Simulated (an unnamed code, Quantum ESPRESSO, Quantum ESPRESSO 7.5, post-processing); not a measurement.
# honeycomb PbTe, layer by layer

Aim: screening, gap and ionisation potential of honeycomb PbTe against the number of layers.

Calculated with Quantum ESPRESSO 7.5; plane-wave DFT, vdW-DF-cx, GBRV ultrasoft pseudopotentials made under PBE (geometry by the unnamed code with PAW datasets; geometry under PBE and PBE-D3(BJ)).

Report form: the programs' logs are mostly left out.

### 1. Set-up

The cell holds 2 atoms: 1 Te and 1 Pb. Its edges and angles: a = 4.290 Å, b = 4.290 Å, c = 18.700 Å, α = 90.0°, β = 90.0°, γ = 120.0°. It derives from PbTe. Vacuum lies along c.

This sheet is a model structure: its symmetry is held, and its stability is not tested here.

### 2. Relaxation with the unnamed code, 1 layer

The geometry comes first, from a plane-wave PAW code, so that the later runs on this slab share one structure.

Input file input.yaml:

```yaml
crystal:
  lattice:
    - [4.29, 0.0, 0.0]
    - [-2.145, 3.7152489822, 0.0]
    - [0.0, 0.0, 18.7]
  atoms:
    - { symbol: Te, position: [0.6666666667, 0.3333333333, 0.4545454545] }
    - { symbol: Pb, position: [0.3333333333, 0.6666666667, 0.5454545455] }
kpoints:
  mp_grid: { grid: [6, 6, 1] }
hamiltonian:
  xc: pbe
scf:
  occupations: { method: fermi_dirac, width: 0.05 }
  convergence: { dr2_threshold: 1.0e-08 }
efield:
  axis: 3
  dipole_correction: true
  ramp_position: 0.97
  ramp_width: 0.04
relax:
  f_tol: 0.01
  cell: { fix: [c, alpha, beta] }
output:
  write_potential: true
  write_density: true
  volumetric_format: npy
```

Command:

```console
dft run input.yaml --threads 4 --pin off --max-ram 8192MiB --backend cpu --events-out ev --progress --plain --runs-dir out
```

The job ended after 4.6 s (4 threads of Arm Neoverse V2, shared host; peak memory 0.53 GiB; 16 s of CPU time).

Step by step:

| step | energy less that of the first step (eV) | largest force component (eV/Å) | pressure (GPa) | volume (Å³) |
| --- | --- | --- | --- | --- |
| 1 | 0.0000 | 0.0284 | 0.11 | 298.05 |
| 2 | -0.0018 | 0.0166 | 0.04 | 300.86 |
| 3 | -0.0022 | 0.0633 | 0.03 | 305.90 |
| 4 | -0.0026 | 0.0080 | -0.01 | 305.02 |
| 5* | -0.0028 | 0.0081 | -0.01 | 305.02 |

Relaxation steps marked * repeat the geometry before them on a plane-wave basis chosen anew for their cell, so energy and pressure can jump there.

| cell as run | before | after | change |
| --- | --- | --- | --- |
| a (Å) | 4.290 | 4.340 | +1.2 % |
| b (Å) | 4.290 | 4.340 | +1.2 % |

The relaxed structure:

```xyz
2
Lattice="4.3399 0.0000 0.0000 -2.1699 3.7584 0.0000 0.0000 0.0000 18.7000" Properties=species:S:1:pos:R:3
Te    2.1699    1.2528    8.5089
Pb    0.0000    2.5056   10.1911
```

Read from the output:

```
free energy                                                      : -18886.7685 eV
Fermi energy                                                     : -1.272 eV
gap by band count                                                : 1.608 eV
symmetry operations                                              : 6
dipole along the normal                                          : 0.1249 e·Å
vacuum level at the upper face over a Fermi level inside the gap : 3.489 eV
vacuum level at the lower face over a Fermi level inside the gap : 4.875 eV
```

### 3. Ground state, 1 layer: no field

The zero-field run is the reference. tefield and dipfield are on already, so that all runs share k-points and boundary.

Level of this step: plane-wave DFT, vdW-DF-cx, GBRV ultrasoft pseudopotentials made under PBE (Quantum ESPRESSO 7.5). input_dft overrides the functional of the files.

Input file n1.f0.in:

```
&control
  prefix = 'n1.f0'
  outdir = './out'
  pseudo_dir = './pseudo'
  calculation = 'scf'
  tprnfor = .true.
  tefield = .true.
  dipfield = .true.
/
&system
  ibrav = 0
  nat = 2
  ntyp = 2
  ecutwfc = 40
  ecutrho = 200
  input_dft = 'vdw-df-cx'
  occupations = 'smearing'
  smearing = 'fd'
  degauss = 0.004
  edir = 3
  emaxpos = 0.97
  eopreg = 0.04
  eamp = 0.0
  nbnd = 14
/
&electrons
  conv_thr = 1e-09
  mixing_beta = 0.4
  electron_maxstep = 120
  mixing_mode = 'plain'
/
ATOMIC_SPECIES
  Te  127.6000  te_pbe_v1.uspp.F.UPF
  Pb  207.2000  pb_pbe_v1.uspp.F.UPF
CELL_PARAMETERS angstrom
  4.33985851158837 0.00000000000000 0.00000000000000
  -2.16992925579418 3.75842771986565 -0.00000000000000
  0.00000000000000 -0.00000000000000 18.70000000000000
ATOMIC_POSITIONS crystal
  Te  0.666666666667 0.333333333333 0.455019669640
  Pb  0.333333333333 0.666666666667 0.544980330360
K_POINTS automatic
  6 6 1 0 0 0
```

Command:

```console
OMP_NUM_THREADS=1 mpirun -n 4 pw.x -nk 2 -in n1.f0.in > n1.f0.out
```

This step gave:

- free energy: -2587.9818 eV
- Fermi energy: -1.655 eV
- dipole along the normal: 0.1241 e·Å
- valence top, on the run's zero: -2.466 eV
- conduction bottom, on the run's zero: -0.8913 eV
- gap by band count: 1.574 eV

The run needed 13 iterations to bring the estimated error under 1e-09 Ry; the largest force on any atom, held or free, is 0.14 eV/Å.

### 4. Potential by pp.x, 1 layer

The vacuum level is read from the electrostatic potential (plot_num = 11), averaged over planes.

Input file n1.f0.pot.in:

```
&inputpp
  prefix = 'n1.f0'
  outdir = './out'
  filplot = 'n1.f0.pot.dat'
  plot_num = 11
/
```

Command:

```console
OMP_NUM_THREADS=1 mpirun -n 4 pp.x -in n1.f0.pot.in > n1.f0.pot.out
```

Numbers from this step:

| Property | Result |
| --- | --- |
| slope of the potential above | 3.51e-4 eV/Å |
| upper vacuum line continued to the top atoms, over the valence top | 4.425 eV |
| slope of the potential below | -8.11e-5 eV/Å |
| lower vacuum line continued to the bottom atoms, over the valence top | 5.803 eV |
| vacuum level at the upper face over the valence top of the mesh | 4.427 eV |
| vacuum level at the lower face over the valence top of the mesh | 5.803 eV |

Electrostatic potential energy of an electron, with the sawtooth; zero at the highest filled level of the SCF mesh. The potential energy, planar mean by z:

| z (Å) | potential energy, planar mean (eV) |
| --- | --- |
| 0 | 5.46 |
| 1 | 5.80 |
| 2 | 5.80 |
| 3 | 5.80 |
| 4 | 5.80 |
| 5 | 5.80 |
| 6 | 5.75 |
| 7 | 5.10 |
| 8 | 9.11 |
| 9 | 7.75 |
| 10 | -8.14 |
| 11 | -0.428 |
| 12 | 4.03 |
| 13 | 4.38 |
| 14 | 4.42 |
| 15 | 4.43 |
| 16 | 4.43 |
| 17 | 4.43 |
| 18 | 4.43 |

### 5. Self-consistent run, 1 layer: field 0.1 V/Å

eamp is the field in Hartree atomic units (1 a.u. = 51.42 V/Å). With dipfield on, it is the field in the vacuum beside an isolated sheet. The run starts from the density of the one before.

n1.f1.in, as its differences from the input of step 3:

```diff
@@ -1,3 +1,3 @@
 &control
-  prefix = 'n1.f0'
+  prefix = 'n1.f1'
   outdir = './out'
@@ -22,3 +22,3 @@
   eopreg = 0.04
-  eamp = 0.0
+  eamp = 0.00194469
   nbnd = 14
@@ -30,2 +30,3 @@
   mixing_mode = 'plain'
+  startingpot = 'file'
 /
```

Command:

```console
cp -r out/n1.f0.save out/n1.f1.save
OMP_NUM_THREADS=1 mpirun -n 4 pw.x -nk 2 -in n1.f1.in > n1.f1.out
```

This step gave:

* free energy: -2587.9962 eV
* Fermi energy: -1.620 eV
* dipole along the normal: 0.1645 e·Å
* valence top, on the run's zero: -2.444 eV
* conduction bottom, on the run's zero: -0.8412 eV
* gap by band count: 1.603 eV

### 6. Electrostatic potential, 1 layer

Input file n1.f1.pot.in:

```
&inputpp
  prefix = 'n1.f1'
  outdir = './out'
  filplot = 'n1.f1.pot.dat'
  plot_num = 11
/
```

Command:

```console
OMP_NUM_THREADS=1 mpirun -n 4 pp.x -in n1.f1.pot.in > n1.f1.pot.out
```

This step gave:

```
slope of the potential above                                          : 0.1003 eV/Å
upper vacuum line continued to the top atoms, over the valence top    : 4.275 eV
slope of the potential below                                          : 0.09990 eV/Å
lower vacuum line continued to the bottom atoms, over the valence top : 5.933 eV
```

The slope in the vacuum is 0.100 eV/Å for an applied 0.10 V/Å, as it should be.

### 7. Band structure, 1 layer: no field

The density is frozen and the levels are solved along a path.

n1.f0.bands.in, as its differences from the input of step 5:

```diff
@@ -1,7 +1,6 @@
 &control
-  prefix = 'n1.f1'
+  prefix = 'n1.f0.bands'
   outdir = './out'
   pseudo_dir = './pseudo'
-  calculation = 'scf'
-  tprnfor = .true.
+  calculation = 'bands'
   tefield = .true.
@@ -22,3 +21,3 @@
   eopreg = 0.04
-  eamp = 0.00194469
+  eamp = 0.0
   nbnd = 14
@@ -26,7 +25,6 @@
 &electrons
-  conv_thr = 1e-09
+  conv_thr = 1e-07
   mixing_beta = 0.4
   electron_maxstep = 120
-  mixing_mode = 'plain'
-  startingpot = 'file'
+  mixing_mode = 'local-TF'
 /
@@ -42,3 +40,7 @@
   Pb  0.333333333333 0.666666666667 0.544980330360
-K_POINTS automatic
-  6 6 1 0 0 0
+K_POINTS crystal_b
+4
+  0.0000000000 0.0000000000 0.0000000000 12
+  0.5000000000 0.0000000000 0.0000000000 12
+  0.3333333333 0.3333333333 0.0000000000 12
+  0.0000000000 0.0000000000 0.0000000000 1
```

Command:

```console
cp -r out/n1.f0.save out/n1.f0.bands.save
cp out/n1.f0.xml out/n1.f0.bands.xml
OMP_NUM_THREADS=1 mpirun -n 4 pw.x -nk 4 -in n1.f0.bands.in > n1.f0.bands.out
```

Read from the output:

* dipole along the normal: 0.1241 e·Å
* valence top, on the run's zero: -2.466 eV
* conduction bottom, on the run's zero: -0.8914 eV
* gap by band count: 1.574 eV

Band numbers count within the set of bands kept for display. The electronic bands at the labelled points (eV, zero at the highest filled level of the SCF mesh; v1 is the highest filled band, c1 the lowest empty one):

| point | v4 | v3 | v2 | v1 | c1 | c2 | c3 | c4 |
| --- | --- | --- | --- | --- | --- | --- | --- | --- |
| Γ | -6.53 | -0.24 | 0.00 | 0.00 | 1.57 | 3.57 | 3.63 | 3.63 |
| halfway | -6.76 | -1.82 | -0.61 | -0.27 | 1.89 | 3.52 | 4.01 | 4.30 |
| M | -7.41 | -2.27 | -1.06 | -0.98 | 2.14 | 3.09 | 4.03 | 5.48 |
| halfway | -7.47 | -2.31 | -1.50 | -0.95 | 2.50 | 3.43 | 3.62 | 5.83 |
| K | -7.56 | -2.51 | -1.47 | -1.11 | 2.25 | 3.64 | 3.97 | 6.51 |
| halfway | -6.86 | -1.83 | -1.24 | -0.25 | 2.35 | 3.43 | 3.79 | 4.50 |
| Γ | -6.53 | -0.24 | 0.00 | 0.00 | 1.57 | 3.57 | 3.63 | 3.63 |

Along this path the valence top lies at Γ and the conduction bottom at Γ.

### 8. Polarisability from the dipole between 0 and 0.1 V/A, 1 layer

Read from the output:

| Property | Result |
| --- | --- |
| change of slope in the vacuum | 0.09991 eV/Å |
| polarisability a cell | 5.833 Å³ |
| sheet polarisability 4πα/A | 4.494 Å |

Table of change of the potential energy, second field less first by z:

| z (Å) | change of the potential energy, second field less first (eV) |
| --- | --- |
| 0.0 | -0.365 |
| 0.5 | -0.670 |
| 1.0 | -0.620 |
| 1.5 | -0.570 |
| 2.0 | -0.520 |
| 2.5 | -0.470 |
| 3.0 | -0.420 |
| 3.5 | -0.370 |
| 4.0 | -0.321 |
| 4.5 | -0.271 |
| 5.0 | -0.221 |
| 5.5 | -0.172 |
| 6.0 | -0.124 |
| 6.5 | -0.0799 |
| 7.0 | -0.0422 |
| 7.5 | -0.0164 |
| 8.0 | -0.00357 |
| 8.5 | 0.00136 |
| 9.0 | 0.00134 |
| 9.5 | -6.1e-4 |
| 10.0 | -0.00173 |
| 10.5 | 1.5e-5 |
| 11.0 | 0.00643 |
| 11.5 | 0.0224 |
| 12.0 | 0.0516 |
| 12.5 | 0.0907 |
| 13.0 | 0.135 |
| 13.5 | 0.183 |
| 14.0 | 0.231 |
| 14.5 | 0.281 |
| 15.0 | 0.331 |
| 15.5 | 0.381 |
| 16.0 | 0.431 |
| 16.5 | 0.481 |
| 17.0 | 0.531 |
| 17.5 | 0.581 |
| 18.0 | 0.631 |
| 18.5 | -0.00533 |

### 9. Relaxation with the unnamed code, 2 layers

Level of this step: plane-wave DFT, PBE-D3(BJ), unnamed-code PAW (unnamed code).

System of this step: honeycomb PbTe, 2 layers, AA' stacking. The cell holds 4 atoms: 2 Te and 2 Pb. Cell: a = 4.290 Å, b = 4.290 Å, c = 23.700 Å, α = 90.0°, β = 90.0°, γ = 120.0°. It derives from PbTe. Vacuum lies along c.

input.yaml, the sections that differ from step 2:

```yaml
crystal:
  lattice:
    - [4.29, 0.0, 0.0]
    - [-2.145, 3.7152489822, 0.0]
    - [0.0, 0.0, 23.7]
  atoms:
    - { symbol: Te, position: [0.6666666667, 0.3333333333, 0.358649789] }
    - { symbol: Pb, position: [0.3333333333, 0.6666666667, 0.4303797468] }
    - { symbol: Te, position: [0.3333333333, 0.6666666667, 0.5696202532] }
    - { symbol: Pb, position: [0.6666666667, 0.3333333333, 0.641350211] }
hamiltonian:
  xc: pbe
  dispersion: d3bj
# kpoints, scf, efield, relax, output: as in step 2
```

Command:

```console
dft run input.yaml --threads 4 --pin off --max-ram 8192MiB --backend cpu --events-out ev --progress --plain --runs-dir out
```

It took 13 s on 4 threads; peak memory 0.68 GiB.

Relaxation path:

| step | energy less that of the first step (eV) | largest force component (eV/Å) | pressure (GPa) | volume (Å³) |
| --- | --- | --- | --- | --- |
| 1 | 0.0000 | 0.5823 | 0.51 | 377.74 |
| 2 | -0.1226 | 0.2480 | -0.02 | 381.62 |
| 3 | -0.1354 | 0.1025 | -0.07 | 378.46 |
| 4 | -0.1403 | 0.0671 | -0.02 | 374.99 |
| 5 | -0.1412 | 0.0107 | 0.00 | 373.69 |
| 6 | -0.1412 | 0.0074 | 0.00 | 373.81 |
| 7* | -0.1410 | 0.0074 | 0.00 | 373.81 |

Relaxation steps marked * repeat the geometry before them on a plane-wave basis chosen anew for their cell, so energy and pressure can jump there.

Forces are held to the 6 operations that the run works with; a distortion that breaks them can't arise in this run.

| cell as run | before | after | change |
| --- | --- | --- | --- |
| a (Å) | 4.290 | 4.268 | -0.5 % |
| b (Å) | 4.290 | 4.268 | -0.5 % |

The atoms that moved most (Å, along periodic axes as changes of fractional coordinates times the final cell, across vacuum about the mean position):

| atom | dx | dy | dz | length |
| --- | --- | --- | --- | --- |
| Pb4 | 0.000 | 0.000 | 0.306 | 0.306 |
| Te1 | 0.000 | 0.000 | -0.302 | 0.302 |
| Pb2 | 0.000 | 0.000 | -0.292 | 0.292 |
| Te3 | 0.000 | 0.000 | 0.288 | 0.288 |

The relaxed structure:

```xyz
4
Lattice="4.2676 0.0000 0.0000 -2.1338 3.6959 0.0000 0.0000 0.0000 23.7000" Properties=species:S:1:pos:R:3
Te    2.1338    1.2320    8.1979
Pb    0.0000    2.4639    9.9084
Te    0.0000    2.4639   13.7880
Pb    2.1338    1.2320   15.5057
```

This step gave:

* free energy: -37774.5608 eV
* energy at zero smearing: -37774.5605 eV
* smearing term TS: 6.78e-4 eV
* Fermi energy: 0.6778 eV
* gap by band count: 0.5058 eV
* dipole along the normal: 0.2130 e·Å
* vacuum level at the upper face over a Fermi level inside the gap: 2.856 eV
* vacuum level at the lower face over a Fermi level inside the gap: 5.299 eV

### 10. Ground state, 2 layers: no field

Level of this step: plane-wave DFT, vdW-DF-cx, GBRV ultrasoft pseudopotentials made under PBE (Quantum ESPRESSO 7.5). input_dft overrides the functional of the files.

Input file n2.f0.in:

```
&control
  prefix = 'n2.f0'
  outdir = './out'
  pseudo_dir = './pseudo'
  calculation = 'scf'
  tprnfor = .true.
  tefield = .true.
  dipfield = .true.
/
&system
  ibrav = 0
  nat = 4
  ntyp = 2
  ecutwfc = 40
  ecutrho = 200
  input_dft = 'vdw-df-cx'
  occupations = 'smearing'
  smearing = 'fd'
  degauss = 0.004
  edir = 3
  emaxpos = 0.97
  eopreg = 0.04
  eamp = 0.0
  nbnd = 24
/
&electrons
  conv_thr = 1e-09
  mixing_beta = 0.4
  electron_maxstep = 120
  mixing_mode = 'plain'
/
ATOMIC_SPECIES
  Te  127.6000  te_pbe_v1.uspp.F.UPF
  Pb  207.2000  pb_pbe_v1.uspp.F.UPF
CELL_PARAMETERS angstrom
  4.26764573709241 0.00000000000000 -0.00000000000000
  -2.13382286854620 3.69588962267439 -0.00000000000000
  -0.00000000000000 -0.00000000000000 23.70000000000000
ATOMIC_POSITIONS crystal
  Te  0.666666666667 0.333333333333 0.345903392206
  Pb  0.333333333333 0.666666666667 0.418075721637
  Te  0.333333333333 0.666666666667 0.581773818634
  Pb  0.666666666667 0.333333333333 0.654247067522
K_POINTS automatic
  6 6 1 0 0 0
```

Command:

```console
OMP_NUM_THREADS=1 mpirun -n 4 pw.x -nk 2 -in n2.f0.in > n2.f0.out
```

Read from the output:

```
free energy                          : -5176.1495 eV
energy at zero smearing              : -5176.1489 eV
Fermi energy                         : 0.116 eV
dipole along the normal              : 0.2105 e·Å
valence top, on the run's zero       : -0.1229 eV
conduction bottom, on the run's zero : 0.3524 eV
gap by band count                    : 0.4753 eV
```

### 11. Electrostatic potential, 2 layers

Input file n2.f0.pot.in:

```
&inputpp
  prefix = 'n2.f0'
  outdir = './out'
  filplot = 'n2.f0.pot.dat'
  plot_num = 11
/
```

Command:

```console
OMP_NUM_THREADS=1 mpirun -n 4 pp.x -in n2.f0.pot.in > n2.f0.pot.out
```

Numbers from this step:

* slope of the potential above: 6.68e-4 eV/Å
* upper vacuum line continued to the top atoms, over the valence top: 3.236 eV
* slope of the potential below: -1.03e-4 eV/Å
* lower vacuum line continued to the bottom atoms, over the valence top: 5.654 eV
* vacuum level at the upper face over the valence top of the mesh: 3.240 eV
* vacuum level at the lower face over the valence top of the mesh: 5.655 eV

### 12. SCF with pw.x, 2 layers: field 0.1 V/Å

n2.f1.in, as its differences from the input of step 10:

```diff
@@ -1,3 +1,3 @@
 &control
-  prefix = 'n2.f0'
+  prefix = 'n2.f1'
   outdir = './out'
@@ -22,3 +22,3 @@
   eopreg = 0.04
-  eamp = 0.0
+  eamp = 0.00194469
   nbnd = 24
@@ -30,2 +30,3 @@
   mixing_mode = 'plain'
+  startingpot = 'file'
 /
```

Command:

```console
cp -r out/n2.f0.save out/n2.f1.save
OMP_NUM_THREADS=1 mpirun -n 4 pw.x -nk 2 -in n2.f1.in > n2.f1.out
```

Numbers from this step:

```
free energy                          : -5176.1747 eV
energy at zero smearing              : -5176.1744 eV
Fermi energy                         : 0.145 eV
dipole along the normal              : 0.2946 e·Å
valence top, on the run's zero       : -0.1312 eV
conduction bottom, on the run's zero : 0.4273 eV
gap by band count                    : 0.5585 eV
```

### 13. Electrostatic potential, 2 layers

Input file n2.f1.pot.in:

```
&inputpp
  prefix = 'n2.f1'
  outdir = './out'
  filplot = 'n2.f1.pot.dat'
  plot_num = 11
/
```

Command:

```console
OMP_NUM_THREADS=1 mpirun -n 4 pp.x -in n2.f1.pot.in > n2.f1.pot.out
```

Numbers from this step:

- slope of the potential above: 0.1005 eV/Å
- upper vacuum line continued to the top atoms, over the valence top: 3.136 eV
- slope of the potential below: 0.09987 eV/Å
- lower vacuum line continued to the bottom atoms, over the valence top: 5.787 eV

The slope in the vacuum is 0.100 eV/Å for an applied 0.10 V/Å, as it should be.

### 14. Band structure, 2 layers: no field

n2.f0.bands.in, as its differences from the input of step 12:

```diff
@@ -1,7 +1,6 @@
 &control
-  prefix = 'n2.f1'
+  prefix = 'n2.f0.bands'
   outdir = './out'
   pseudo_dir = './pseudo'
-  calculation = 'scf'
-  tprnfor = .true.
+  calculation = 'bands'
   tefield = .true.
@@ -22,3 +21,3 @@
   eopreg = 0.04
-  eamp = 0.00194469
+  eamp = 0.0
   nbnd = 24
@@ -26,7 +25,6 @@
 &electrons
-  conv_thr = 1e-09
+  conv_thr = 1e-07
   mixing_beta = 0.4
   electron_maxstep = 120
-  mixing_mode = 'plain'
-  startingpot = 'file'
+  mixing_mode = 'local-TF'
 /
@@ -44,3 +42,7 @@
   Pb  0.666666666667 0.333333333333 0.654247067522
-K_POINTS automatic
-  6 6 1 0 0 0
+K_POINTS crystal_b
+4
+  0.0000000000 0.0000000000 0.0000000000 12
+  0.5000000000 0.0000000000 0.0000000000 12
+  0.3333333333 0.3333333333 0.0000000000 12
+  0.0000000000 0.0000000000 0.0000000000 1
```

Command:

```console
cp -r out/n2.f0.save out/n2.f0.bands.save
cp out/n2.f0.xml out/n2.f0.bands.xml
OMP_NUM_THREADS=1 mpirun -n 4 pw.x -nk 4 -in n2.f0.bands.in > n2.f0.bands.out
```

This step gave:

* dipole along the normal: 0.2105 e·Å
* valence top, on the run's zero: -0.1230 eV
* conduction bottom, on the run's zero: 0.3524 eV
* gap by band count: 0.4754 eV

Band numbers count within the set of bands kept for display. The electronic bands at the labelled points (eV, zero at the highest filled level of the SCF mesh; v1 is the highest filled band, c1 the lowest empty one):

| point | v4 | v3 | v2 | v1 | c1 | c2 | c3 | c4 |
| --- | --- | --- | --- | --- | --- | --- | --- | --- |
| Γ | -1.15 | -0.26 | 0.00 | 0.00 | 0.48 | 2.03 | 2.36 | 2.52 |
| halfway | -1.80 | -1.69 | -0.65 | -0.31 | 0.63 | 1.91 | 2.40 | 2.83 |
| M | -2.37 | -2.27 | -1.12 | -1.12 | 0.85 | 1.63 | 2.11 | 2.77 |
| halfway | -2.49 | -2.35 | -1.65 | -1.07 | 1.10 | 2.05 | 2.23 | 2.51 |
| K | -2.70 | -2.46 | -1.65 | -1.20 | 0.79 | 2.05 | 2.27 | 2.62 |
| halfway | -2.04 | -1.65 | -1.33 | -0.27 | 1.07 | 2.04 | 2.52 | 2.72 |
| Γ | -1.15 | -0.26 | 0.00 | 0.00 | 0.48 | 2.03 | 2.36 | 2.52 |

Along this path the valence top lies at Γ and the conduction bottom at Γ.

### 15. Polarisability from the dipole between 0 and 0.1 V/A, 2 layers

This step gave:

| Quantity | Value |
| --- | --- |
| change of slope in the vacuum | 0.09978 eV/Å |
| polarisability a cell | 12.14 Å³ |
| sheet polarisability 4πα/A | 9.671 Å |

Change of the potential energy, second field less first against z:

| z (Å) | change of the potential energy, second field less first (eV) |
| --- | --- |
| 0 | -0.364 |
| 1 | -0.615 |
| 2 | -0.515 |
| 3 | -0.415 |
| 4 | -0.316 |
| 5 | -0.217 |
| 6 | -0.123 |
| 7 | -0.0516 |
| 8 | -0.0273 |
| 9 | -0.0270 |
| 10 | -0.0301 |
| 11 | -0.0229 |
| 12 | 0.00508 |
| 13 | 0.0304 |
| 14 | 0.0337 |
| 15 | 0.0305 |
| 16 | 0.0317 |
| 17 | 0.0580 |
| 18 | 0.130 |
| 19 | 0.222 |
| 20 | 0.320 |
| 21 | 0.420 |
| 22 | 0.520 |
| 23 | 0.571 |

(Continued in part 2 of 2.)

[Logs are printed without paths, hosts, clocks, repeated set-up lines and the standing remarks that a program may print on its own settings, such as how far it seeks lower states.]

[Hosts, paths, dates, database ids (printed as entryN), source tags and the programs' standing remarks are cut or masked in the printed files.]

[Maps of the electrostatic potential energy from the unnamed code leave out the sawtooth potential of an applied field or a dipole correction, so their vacuum need not be flat; planar profiles and work functions include it.]
